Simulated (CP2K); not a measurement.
The C K edge of oxamide was computed by TDDFT (CP2K XAS_TDP, aug-cc-pVDZ, TDA) at these levels: PBEh(45%), PBEh(45%) + GW2X and PBEh(60%). The first three lines of C2 (bonded to C, N and O) with a strength over 0.0015, energy in eV and strength:

```tsv
run	first	second	third
1	286.60 (0.075)	292.91 (0.005)	292.96 (0.017)
2	289.38 (0.061)	294.18 (0.002)	294.46 (0.020)
3	282.88 (0.062)	287.69 (0.002)	287.97 (0.021)
```

Question: Which run is which?

Run 1: PBEh(60%) (60 % exact exchange). Run 2: PBEh(45%) + GW2X (45 % exact exchange). Run 3: PBEh(45%) (45 % exact exchange). Self-interaction lifts the core level, so the uncorrected lines rise with the share of exact exchange. The GW2X run keeps the spacings of its parent: 4.80 eV between the first two lines in run 2, 4.81 eV in run 3. Its shift is +6.50 eV, since the Kohn–Sham level at this share of exchange lies that far above the quasiparticle level.

Run times and hardware (CP2K, core-level spectrum, C2H4N2O2, 10 atoms, basis aug-cc-pVDZ), all on 2 threads of Arm Neoverse V2, shared host:

| level | runs | wall time |
| --- | --- | --- |
| PBEh(45%), all-electron | 2 | 21 to 73 s each |
| PBEh(60%), all-electron | 1 | 70 s |

[Banner, clock and machine lines of the logs are left out without a mark of their own.]

[Logs are printed without paths, hosts, clocks, repeated set-up lines and the standing remarks that a program may print on its own settings, such as how far it seeks lower states.]

[Hosts, paths, dates, database ids (printed as entryN), source tags and the programs' standing remarks are cut or masked in the printed files.]
